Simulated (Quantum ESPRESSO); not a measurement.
# Ga2S2, 1 layer, stepped through the field along the normal, part 3 of 4

Wanted: a table for Ga2S2, 1 layer against the field along the normal, and what can be fitted to it.

Quantum ESPRESSO 7.5; plane-wave DFT, PBE, GBRV ultrasoft pseudopotentials.

So far. Step 2 (Variable-cell relaxation of the reference):  The last row is no step: it is a fresh SCF in the final cell with a new plane-wave basis, -0 meV from the row before.

**5. Band structure, 0 V/Å**

Bands along a path place the edges.

Input file m0.bands.in:

```
&control
  prefix = 'm0.bands'
  outdir = './out'
  pseudo_dir = './pseudo'
  calculation = 'bands'
  tefield = .true.
  dipfield = .true.
/
&system
  ibrav = 0
  nat = 4
  ntyp = 2
  ecutwfc = 40
  ecutrho = 200
  occupations = 'smearing'
  smearing = 'fd'
  degauss = 0.002
  edir = 3
  emaxpos = 0.97
  eopreg = 0.04
  eamp = 0.0
  nbnd = 31
/
&electrons
  conv_thr = 1e-07
  mixing_beta = 0.4
  electron_maxstep = 120
  mixing_mode = 'local-TF'
/
ATOMIC_SPECIES
  S   32.0600  s_pbe_v1.4.uspp.F.UPF
  Ga  69.7230  ga_pbe_v1.4.uspp.F.UPF
CELL_PARAMETERS angstrom
  3.58858156300000 0.00000000000000 0.00000000000000
  -1.79429078100000 3.10780279700000 0.00000000000000
  0.00000000000000 0.00000000000000 21.43875161000000
ATOMIC_POSITIONS crystal
  S   0.333333333300 0.666666666700 0.391748752300
  Ga  0.000000000000 0.000000000000 0.442827948500
  Ga  0.000000000000 0.000000000000 0.557172051500
  S   0.333333333300 0.666666666700 0.608251247700
K_POINTS crystal_b
4
  0.0000000000 0.0000000000 0.0000000000 10
  0.5000000000 0.0000000000 0.0000000000 10
  0.3333333333 0.3333333333 0.0000000000 10
  0.0000000000 0.0000000000 0.0000000000 1
```

Started as:

```
> cp -r out/m0.scf.save out/m0.bands.save
> cp out/m0.scf.xml out/m0.bands.xml
> OMP_NUM_THREADS=1 mpirun -n 4 pw.x -nk 4 -in m0.bands.in > m0.bands.out
```

Log:

```text
[banner, memory and clock lines left out]
Program PWSCF v.7.5 starts

          URL

     Presently no symmetry can be used with electric field

     Atomic positions and unit cell read from directory:
     ./out/m0.bands.save/

     G-vector sticks info

     bravais-lattice index     =            0
     lattice parameter (alat)  =       6.7814  a.u.
     unit-cell volume          =    1613.5126 (a.u.)^3
     number of atoms/cell      =            4
     number of atomic types    =            2
     number of electrons       =        50.00
     number of Kohn-Sham states=           31
     kinetic-energy cutoff     =      40.0000  Ry
     charge density cutoff     =     200.0000  Ry
     Exchange-correlation=  SLA  PW   PBX  PBC
                           (   1   4   3   4   0   0   0)

     celldm(1)=   6.781436  celldm(2)=   0.000000  celldm(3)=   0.000000
     celldm(4)=   0.000000  celldm(5)=   0.000000  celldm(6)=   0.000000

     crystal axes: (cart. coord. in units of alat)
               a(1) = (   1.000000   0.000000   0.000000 )
               a(2) = (  -0.500000   0.866025   0.000000 )
               a(3) = (   0.000000   0.000000   5.974158 )

     reciprocal axes: (cart. coord. in units 2 pi/alat)
               b(1) = (  1.000000  0.577350 -0.000000 )
               b(2) = (  0.000000  1.154701  0.000000 )
               b(3) = (  0.000000 -0.000000  0.167388 )

     PseudoPot. # 1 for S  read from file:
     ./pseudo/s_pbe_v1.4.uspp.F.UPF
     Pseudo is Ultrasoft + core correction, Zval =  6.0
     Generated by new atomic code, or converted to UPF format
     Using radial grid of  907 points,  6 beta functions with:
                l(1) =   0
                l(2) =   0
                l(3) =   1
                l(4) =   1
                l(5) =   2
                l(6) =   2
     Q(r) pseudized with  8 coefficients,  rinner =    1.300   1.300   1.300
                                                       1.300   1.300

     PseudoPot. # 2 for Ga read from file:
     ./pseudo/ga_pbe_v1.4.uspp.F.UPF
     Pseudo is Ultrasoft + core correction, Zval = 19.0
     Generated by new atomic code, or converted to UPF format
     Using radial grid of  871 points,  6 beta functions with:
                l(1) =   0
                l(2) =   0
                l(3) =   1
                l(4) =   1
                l(5) =   2
                l(6) =   2
     Q(r) pseudized with  8 coefficients,  rinner =    1.250   1.250   1.250
                                                       1.250   1.250

     atomic species   valence    mass     pseudopotential
     S                 6.00    32.06000     S ( 1.00)
     Ga               19.00    69.72300     Ga( 1.00)

     No symmetry found

   Cartesian axes

     site n.     atom                  positions (alat units)
         1        S      tau(   1) = (   0.0000000   0.5773503   2.3403688  )
         2        Ga     tau(   2) = (   0.0000000   0.0000000   2.6455239  )
         3        Ga     tau(   3) = (   0.0000000   0.0000000   3.3286336  )
         4        S      tau(   4) = (   0.0000000   0.5773503   3.6337888  )

     number of k points=    31  Fermi-Dirac smearing, width (Ry)=  0.0020
                       cart. coord. in units 2pi/alat
        k(    1) = (   0.0000000   0.0000000   0.0000000), wk =   0.0645161
        k(    2) = (   0.0500000   0.0288675   0.0000000), wk =   0.0645161
        k(    3) = (   0.1000000   0.0577350   0.0000000), wk =   0.0645161
        k(    4) = (   0.1500000   0.0866025   0.0000000), wk =   0.0645161
        k(    5) = (   0.2000000   0.1154701   0.0000000), wk =   0.0645161
        k(    6) = (   0.2500000   0.1443376   0.0000000), wk =   0.0645161
        k(    7) = (   0.3000000   0.1732051   0.0000000), wk =   0.0645161
        k(    8) = (   0.3500000   0.2020726   0.0000000), wk =   0.0645161
        k(    9) = (   0.4000000   0.2309401   0.0000000), wk =   0.0645161
        k(   10) = (   0.4500000   0.2598076   0.0000000), wk =   0.0645161
        k(   11) = (   0.5000000   0.2886751   0.0000000), wk =   0.0645161
        k(   12) = (   0.4833333   0.3175426   0.0000000), wk =   0.0645161
        k(   13) = (   0.4666667   0.3464102   0.0000000), wk =   0.0645161
        k(   14) = (   0.4500000   0.3752777   0.0000000), wk =   0.0645161
        k(   15) = (   0.4333333   0.4041452   0.0000000), wk =   0.0645161
        k(   16) = (   0.4166667   0.4330127   0.0000000), wk =   0.0645161
        k(   17) = (   0.4000000   0.4618802   0.0000000), wk =   0.0645161
        k(   18) = (   0.3833333   0.4907477   0.0000000), wk =   0.0645161
        k(   19) = (   0.3666667   0.5196152   0.0000000), wk =   0.0645161
        k(   20) = (   0.3500000   0.5484828   0.0000000), wk =   0.0645161
        k(   21) = (   0.3333333   0.5773503   0.0000000), wk =   0.0645161
        k(   22) = (   0.3000000   0.5196152   0.0000000), wk =   0.0645161
        k(   23) = (   0.2666667   0.4618802   0.0000000), wk =   0.0645161
        k(   24) = (   0.2333333   0.4041452   0.0000000), wk =   0.0645161
        k(   25) = (   0.2000000   0.3464102   0.0000000), wk =   0.0645161
        k(   26) = (   0.1666667   0.2886751   0.0000000), wk =   0.0645161
        k(   27) = (   0.1333333   0.2309401   0.0000000), wk =   0.0645161
        k(   28) = (   0.1000000   0.1732051   0.0000000), wk =   0.0645161
        k(   29) = (   0.0666667   0.1154701   0.0000000), wk =   0.0645161
        k(   30) = (   0.0333333   0.0577350   0.0000000), wk =   0.0645161
        k(   31) = (   0.0000000   0.0000000   0.0000000), wk =   0.0645161

     Dense  grid:    77103 G-vectors     FFT dimensions: (  32,  32, 192)

     Smooth grid:    55201 G-vectors     FFT dimensions: (  27,  27, 180)

     The potential is recalculated from file :
     ./out/m0.bands.save/charge-density

     negative rho (up, down):  3.798E-04 0.000E+00

     Adding external electric field

     Computed dipole along edir(3) :
        Dipole                0.0000 Ry au,          0.0000 Debye
        Dipole field          0.0000 Ry au,

        Potential amp.       -0.0000 Ry
        Total length         38.8928 bohr

     Starting wfcs are   32 randomized atomic wfcs

     Band Structure Calculation
     Davidson diagonalization with overlap

     ethr =  2.00E-10,  avg # of iterations = 53.5

     End of band structure calculation

          k = 0.0000 0.0000 0.0000 (  6873 PWs)   bands (ev):

   -95.3199 -95.3199 -95.3185 -95.3185 -95.2819 -95.2676 -15.9442 -15.8039
   -15.8039 -15.7444 -15.7444 -15.7212 -15.7212 -15.6719 -15.5725 -15.5725
   -15.0955 -14.7781  -7.7665  -5.0582  -2.5588  -2.5588  -2.4630  -2.4630
[...]
-15.8684 -15.7917 -15.7491 -15.6854 -15.6758 -15.6317 -15.5783 -15.4616
   -13.6052 -13.4504  -8.2022  -7.3060  -5.0453  -3.7558  -3.7109  -3.5478
    -2.5774   0.8543   1.2170   3.0981   3.2594   4.2468   5.9067

          k = 0.4500 0.2598 0.0000 (  6914 PWs)   bands (ev):

   -95.3204 -95.3201 -95.3192 -95.3188 -95.2818 -95.2674 -16.0855 -16.0103
   -15.8674 -15.7917 -15.7512 -15.6808 -15.6710 -15.6332 -15.5786 -15.4558
   -13.4423 -13.3064  -8.4278  -7.5882  -4.8726  -3.8302  -3.6171  -3.6165
    -2.8409   0.8051   1.0849   2.9381   3.1438   4.2200   6.0525

          k = 0.5000 0.2887 0.0000 (  6898 PWs)   bands (ev):

   -95.3204 -95.3201 -95.3192 -95.3188 -95.2818 -95.2673 -16.0888 -16.0136
   -15.8670 -15.7918 -15.7519 -15.6792 -15.6694 -15.6337 -15.5787 -15.4538
   -13.3827 -13.2542  -8.5121  -7.6873  -4.7908  -3.8554  -3.6398  -3.5827
    -2.9522   0.7916   1.0379   2.8820   3.1054   4.2098   6.0997

          k = 0.4833 0.3175 0.0000 (  6900 PWs)   bands (ev):

   -95.3203 -95.3201 -95.3191 -95.3188 -95.2818 -95.2674 -16.0886 -16.0136
   -15.8669 -15.7924 -15.7513 -15.6796 -15.6700 -15.6332 -15.5791 -15.4538
   -13.3774 -13.2494  -8.5068  -7.6811  -4.7951  -3.8969  -3.7304  -3.5422
    -2.9500   0.8353   1.0867   2.9167   3.1308   4.1450   6.1330

          k = 0.4667 0.3464 0.0000 (  6902 PWs)   bands (ev):

   -95.3203 -95.3201 -95.3192 -95.3188 -95.2818 -95.2674 -16.0879 -16.0136
   -15.8667 -15.7943 -15.7497 -15.6806 -15.6716 -15.6317 -15.5801 -15.4536
   -13.3617 -13.2353  -8.4910  -7.6632  -4.8149  -4.0031  -3.9068  -3.5055
    -2.9447   0.9488   1.2184   3.0232   3.2096   3.9830   6.2148

          k = 0.4500 0.3753 0.0000 (  6906 PWs)   bands (ev):

   -95.3203 -95.3200 -95.3192 -95.3189 -95.2818 -95.2674 -16.0870 -16.0138
   -15.8665 -15.7970 -15.7472 -15.6821 -15.6742 -15.6293 -15.5816 -15.4534
   -13.3367 -13.2127  -8.4662  -7.6345  -4.8725  -4.1400  -4.1243  -3.4758
    -2.9398   1.0869   1.3968   3.2058   3.3406   3.7991   6.1511

          k = 0.4333 0.4041 0.0000 (  6902 PWs)   bands (ev):

   -95.3203 -95.3201 -95.3192 -95.3188 -95.2819 -95.2674 -16.0859 -16.0140
   -15.8661 -15.8002 -15.7440 -15.6837 -15.6776 -15.6264 -15.5837 -15.4531
   -13.3038 -13.1831  -8.4343  -7.5971  -4.9960  -4.4064  -4.2019  -3.4469
    -2.9388   1.1959   1.5831   3.4296   3.4592   3.7555   5.8698

          k = 0.4167 0.4330 0.0000 (  6910 PWs)   bands (ev):

   -95.3203 -95.3200 -95.3192 -95.3188 -95.2819 -95.2675 -16.0848 -16.0144
   -15.8658 -15.8036 -15.7403 -15.6852 -15.6814 -15.6230 -15.5863 -15.4527
   -13.2652 -13.1486  -8.3986  -7.5542  -5.1813  -4.6808  -4.2129  -3.4171
    -2.9453   1.2390   1.7513   3.3511   3.7500   4.0139   5.6521

          k = 0.4000 0.4619 0.0000 (  6903 PWs)   bands (ev):

   -95.3203 -95.3200 -95.3192 -95.3189 -95.2819 -95.2674 -16.0840 -16.0150
   -15.8654 -15.8067 -15.7364 -15.6864 -15.6855 -15.6195 -15.5892 -15.4523
   -13.2241 -13.1118  -8.3631  -7.5104  -5.3900  -4.9402  -4.1744  -3.3870
    -2.9629   1.2134   1.8908   3.2749   3.9981   4.3962   5.5784

          k = 0.3833 0.4907 0.0000 (  6915 PWs)   bands (ev):

   -95.3202 -95.3200 -95.3192 -95.3190 -95.2820 -95.2674 -16.0835 -16.0157
   -15.8650 -15.8094 -15.7326 -15.6895 -15.6873 -15.6160 -15.5923 -15.4518
   -13.1839 -13.0760  -8.3327  -7.4711  -5.5843  -5.1643  -4.1083  -3.3587
    -2.9939   1.1451   1.9993   3.2385   4.1093   4.8151   5.7290

          k = 0.3667 0.5196 0.0000 (  6903 PWs)   bands (ev):

   -95.3202 -95.3200 -95.3192 -95.3189 -95.2819 -95.2674 -16.0833 -16.0164
   -15.8647 -15.8114 -15.7292 -15.6929 -15.6877 -15.6127 -15.5953 -15.4514
   -13.1490 -13.0451  -8.3117  -7.4424  -5.7381  -5.3357  -4.0323  -3.3347
    -3.0365   1.0683   2.0757   3.2309   4.0983   5.2035   6.0593

          k = 0.3500 0.5485 0.0000 (  6911 PWs)   bands (ev):

   -95.3202 -95.3201 -95.3192 -95.3190 -95.2819 -95.2674 -16.0833 -16.0170
   -15.8645 -15.8126 -15.7270 -15.6952 -15.6879 -15.6099 -15.5979 -15.4510
   -13.1244 -13.0234  -8.3017  -7.4277  -5.8351  -5.4414  -3.9662  -3.3180
    -3.0802   1.0110   2.1191   3.2359   4.0551   5.4788   6.3988

          k = 0.3333 0.5774 0.0000 (  6903 PWs)   bands (ev):

   -95.3201 -95.3201 -95.3191 -95.3191 -95.2819 -95.2674 -16.0834 -16.0173
   -15.8644 -15.8130 -15.7262 -15.6960 -15.6880 -15.6087 -15.5991 -15.4509
   -13.1151 -13.0152  -8.2999  -7.4246  -5.8677  -5.4763  -3.9373  -3.3118
    -3.1016   0.9900   2.1319   3.2400   4.0357   5.5720   6.5304

          k = 0.3000 0.5196 0.0000 (  6903 PWs)   bands (ev):

   -95.3201 -95.3201 -95.3191 -95.3190 -95.2820 -95.2674 -16.0825 -16.0158
   -15.8648 -15.8116 -15.7285 -15.6939 -15.6882 -15.6121 -15.5957 -15.4517
   -13.1604 -13.0548  -8.2865  -7.4109  -5.7480  -5.3541  -4.0750  -3.3415
    -2.9881   1.0759   2.1053   3.2099   4.1084   5.3534   6.3359

          k = 0.2667 0.4619 0.0000 (  6875 PWs)   bands (ev):

   -95.3202 -95.3199 -95.3190 -95.3188 -95.2819 -95.2674 -16.0783 -16.0100
   -15.8661 -15.8080 -15.7324 -15.6911 -15.6895 -15.6169 -15.5907 -15.4549
   -13.3062 -13.1830  -8.1964  -7.3014  -5.4356  -5.0482  -4.3923  -3.4361
    -2.7158   1.3035   2.0906   3.1197   4.2473   5.0140   6.0649

          k = 0.2333 0.4041 0.0000 (  6889 PWs)   bands (ev):

   -95.3203 -95.3199 -95.3191 -95.3188 -95.2819 -95.2674 -16.0685 -15.9984
   -15.8680 -15.8036 -15.7352 -15.6931 -15.6908 -15.6204 -15.5862 -15.4615
   -13.5428 -13.3930  -8.0036  -7.0375  -5.0001  -4.7216  -4.6368  -3.5876
    -2.4044   1.5899   2.1346   3.0410   4.3461   4.7263   5.4577

          k = 0.2000 0.3464 0.0000 (  6879 PWs)   bands (ev):

   -95.3202 -95.3199 -95.3190 -95.3187 -95.2819 -95.2674 -16.0521 -15.9795
   -15.8702 -15.7995 -15.7360 -15.6992 -15.6938 -15.6222 -15.5824 -15.4724
   -13.8359 -13.6566  -7.7596  -6.6212  -4.9384  -4.4968  -4.1758  -3.7661
    -2.1231   1.8305   2.2119   3.0899   4.4089   4.4992   4.9128

          k = 0.1667 0.2887 0.0000 (  6895 PWs)   bands (ev):

   -95.3201 -95.3199 -95.3191 -95.3187 -95.2819 -95.2676 -16.0291 -15.9526
   -15.8715 -15.7968 -15.7347 -15.7077 -15.6995 -15.6223 -15.5792 -15.4877
   -14.1467 -13.9388  -7.5724  -6.0956  -4.9223  -3.9779  -3.9278  -3.7069
    -1.9148   2.0036   2.2554   3.2594   4.3121   4.3240   4.7036

          k = 0.1333 0.2309 0.0000 (  6885 PWs)   bands (ev):

   -95.3200 -95.3199 -95.3191 -95.3186 -95.2819 -95.2675 -16.0014 -15.9174
   -15.8699 -15.7961 -15.7319 -15.7176 -15.7063 -15.6219 -15.5767 -15.5073
   -14.4435 -14.2089  -7.5223  -5.5531  -4.6090  -3.9815  -3.4921  -3.2793
    -1.7969   2.1840   2.2071   3.3273   4.1080   4.1980   4.8437

          k = 0.1000 0.1732 0.0000 (  6881 PWs)   bands (ev):

   -95.3200 -95.3199 -95.3188 -95.3187 -95.2819 -95.2675 -15.9742 -15.8743
   -15.8611 -15.7976 -15.7283 -15.7276 -15.7126 -15.6230 -15.5748 -15.5302
   -14.7034 -14.4433  -7.5803  -5.1763  -4.0595  -3.7736  -3.0857  -2.9243
    -1.7589   1.9329   2.4979   3.1441   4.0770   4.1194   4.5397

          k = 0.0667 0.1155 0.0000 (  6865 PWs)   bands (ev):

   -95.3199 -95.3199 -95.3186 -95.3186 -95.2819 -95.2675 -15.9552 -15.8411
   -15.8249 -15.8003 -15.7364 -15.7247 -15.7174 -15.6307 -15.5735 -15.5530
   -14.9098 -14.6244  -7.6705  -5.0582  -3.4083  -3.2624  -2.7903  -2.6664
    -1.7756   1.5199   2.5569   3.0878   3.9234   4.1423   4.2700

          k = 0.0333 0.0577 0.0000 (  6865 PWs)   bands (ev):

   -95.3199 -95.3198 -95.3186 -95.3185 -95.2820 -95.2676 -15.9464 -15.8160
   -15.8029 -15.7743 -15.7423 -15.7222 -15.7202 -15.6518 -15.5727 -15.5680
   -15.0466 -14.7389  -7.7408  -5.0523  -2.8238  -2.7131  -2.6159  -2.5133
    -1.8261   1.0756   2.1442   3.4583   3.7286   4.1100   4.1148

          k = 0.0000 0.0000 0.0000 (  6873 PWs)   bands (ev):

   -95.3199 -95.3199 -95.3185 -95.3185 -95.2819 -95.2676 -15.9442 -15.8039
   -15.8039 -15.7444 -15.7444 -15.7212 -15.7212 -15.6719 -15.5725 -15.5725
   -15.0955 -14.7781  -7.7665  -5.0582  -2.5588  -2.5588  -2.4630  -2.4630
    -1.8689   0.8634   1.9339   3.6589   3.6589   4.0492   4.0767

     XML data file, pseudopotentials, collected wavefunctions

                                        0.00s GPU  (     558 calls)
```

It took 37 s on 4 MPI ranks of Arm Neoverse V1, shared host; peak memory 0.37 GiB.

This step gave:

| Quantity | Value |
| --- | --- |
| valence top, on the run's zero | -1.759 eV |
| conduction bottom, on the run's zero | 0.7916 eV |
| gap by band count | 2.550 eV |

Band numbers count within the set of bands kept for display. Electronic bands along the path, in eV, zero at the highest filled level of the SCF mesh; v1 is the highest filled band, c1 the lowest empty one:

```csv
point,v4,v3,v2,v1,c1,c2,c3,c4
Γ,-0.80,-0.70,-0.70,-0.11,2.63,3.70,5.42,5.42
halfway,-2.28,-1.53,-1.36,-0.10,3.24,3.58,5.58,5.60
M,-2.09,-1.88,-1.82,-1.19,2.55,2.80,4.64,4.87
halfway,-2.92,-2.45,-1.66,-1.18,3.00,3.51,5.11,5.51
K,-3.71,-2.18,-1.55,-1.34,2.75,3.89,5.00,5.80
halfway,-2.22,-2.17,-1.95,-0.15,3.77,4.02,5.02,6.07
Γ,-0.80,-0.70,-0.70,-0.11,2.63,3.70,5.42,5.42
```

Along this path the valence top lies between K and Γ and the conduction bottom at M.

**6. SCF with pw.x, 0.05 V/Å**

Input file m1.scf.in:

```
&control
  prefix = 'm1.scf'
  outdir = './out'
  pseudo_dir = './pseudo'
  calculation = 'scf'
  tprnfor = .true.
  tefield = .true.
  dipfield = .true.
/
&system
  ibrav = 0
  nat = 4
  ntyp = 2
  ecutwfc = 40
  ecutrho = 200
  occupations = 'smearing'
  smearing = 'fd'
  degauss = 0.002
  edir = 3
  emaxpos = 0.97
  eopreg = 0.04
  eamp = 0.00097235
  nbnd = 31
/
&electrons
  conv_thr = 1e-09
  mixing_beta = 0.4
  electron_maxstep = 120
  mixing_mode = 'plain'
  startingpot = 'file'
/
ATOMIC_SPECIES
  S   32.0600  s_pbe_v1.4.uspp.F.UPF
  Ga  69.7230  ga_pbe_v1.4.uspp.F.UPF
CELL_PARAMETERS angstrom
  3.58858156300000 0.00000000000000 0.00000000000000
  -1.79429078100000 3.10780279700000 0.00000000000000
  0.00000000000000 0.00000000000000 21.43875161000000
ATOMIC_POSITIONS crystal
  S   0.333333333300 0.666666666700 0.391748752300
  Ga  0.000000000000 0.000000000000 0.442827948500
  Ga  0.000000000000 0.000000000000 0.557172051500
  S   0.333333333300 0.666666666700 0.608251247700
K_POINTS automatic
  12 12 1 0 0 0
```

Started as:

```
> cp -r out/m0.scf.save out/m1.scf.save
> OMP_NUM_THREADS=1 mpirun -n 4 pw.x -nk 4 -in m1.scf.in > m1.scf.out
```

Log:

```text
[banner, memory and clock lines left out]
Program PWSCF v.7.5 starts
[...]
number of electrons       =        50.00
     number of Kohn-Sham states=           31
     kinetic-energy cutoff     =      40.0000  Ry
     charge density cutoff     =     200.0000  Ry
[...]
number of k points=    74  Fermi-Dirac smearing, width (Ry)=  0.0020
[...]
Dense  grid:    77103 G-vectors     FFT dimensions: (  32,  32, 192)
[...]
The initial density is read from file :
[...]
negative rho (up, down):  3.798E-04 0.000E+00
[...]
Starting wfcs are   32 randomized atomic wfcs
[...]
negative rho (up, down):  3.797E-04 0.000E+00
[...]
estimated scf accuracy    <       0.00181350 Ry
[...]
negative rho (up, down):  3.797E-04 0.000E+00
[...]
estimated scf accuracy    <       0.00905680 Ry
[...]
negative rho (up, down):  3.798E-04 0.000E+00
[...]
estimated scf accuracy    <       0.00000138 Ry
[...]
negative rho (up, down):  3.797E-04 0.000E+00
[...]
estimated scf accuracy    <       0.00000029 Ry
[...]
negative rho (up, down):  3.797E-04 0.000E+00
[...]
estimated scf accuracy    <       0.00000003 Ry
[...]
negative rho (up, down):  3.797E-04 0.000E+00
[...]
estimated scf accuracy    <          5.0E-09 Ry
[...]
negative rho (up, down):  3.797E-04 0.000E+00
[...]
estimated scf accuracy    <          1.0E-09 Ry
[...]
negative rho (up, down):  3.797E-04 0.000E+00
[...]
Computed dipole along edir(3) :
        Dipole                0.0368 Ry au,          0.0936 Debye
        Dipole field          0.0003 Ry au,
        E field amplitude [Ha a.u.]:  9.7235E-04
        Potential amp.        0.0533 Ry
        Total length         38.8928 bohr
[...]
the Fermi energy is    -0.3911 ev
!    total energy              =    -879.06998908 Ry
     estimated scf accuracy    <          9.6E-11 Ry
     smearing contrib. (-TS)   =       0.00000000 Ry
     internal energy E=F+TS    =    -879.06998908 Ry
[...]
one-electron contribution =   -3667.12128603 Ry
     hartree contribution      =    1835.29744386 Ry
     xc contribution           =    -113.99256022 Ry
     ewald contribution        =    1066.74647435 Ry
     electric field correction =      -0.00006105 Ry
     convergence has been achieved in   8 iterations
     negative rho (up, down):  3.797E-04 0.000E+00
[...]
Total force =     0.005209     Total SCF correction =     0.000035
[...]
```

It took 98 s on 4 MPI ranks; peak memory 0.79 GiB.

Numbers from this step:

```
free energy                          : -11960.3565 eV
Fermi energy                         : -0.3911 eV
dipole along the normal              : 0.01949 e·Å
valence top, on the run's zero       : -1.754 eV
conduction bottom, on the run's zero : 0.7991 eV
gap by band count                    : 2.553 eV
```

(Continued in part 4 of 4.)

[Logs are printed without paths, hosts, clocks, repeated set-up lines and the standing remarks that a program may print on its own settings, such as how far it seeks lower states.]

[Hosts, paths, dates, database ids (printed as entryN), source tags and the programs' standing remarks are cut or masked in the printed files.]

[Maps of the electrostatic potential energy from the unnamed code leave out the sawtooth potential of an applied field or a dipole correction, so their vacuum need not be flat; planar profiles and work functions include it.]
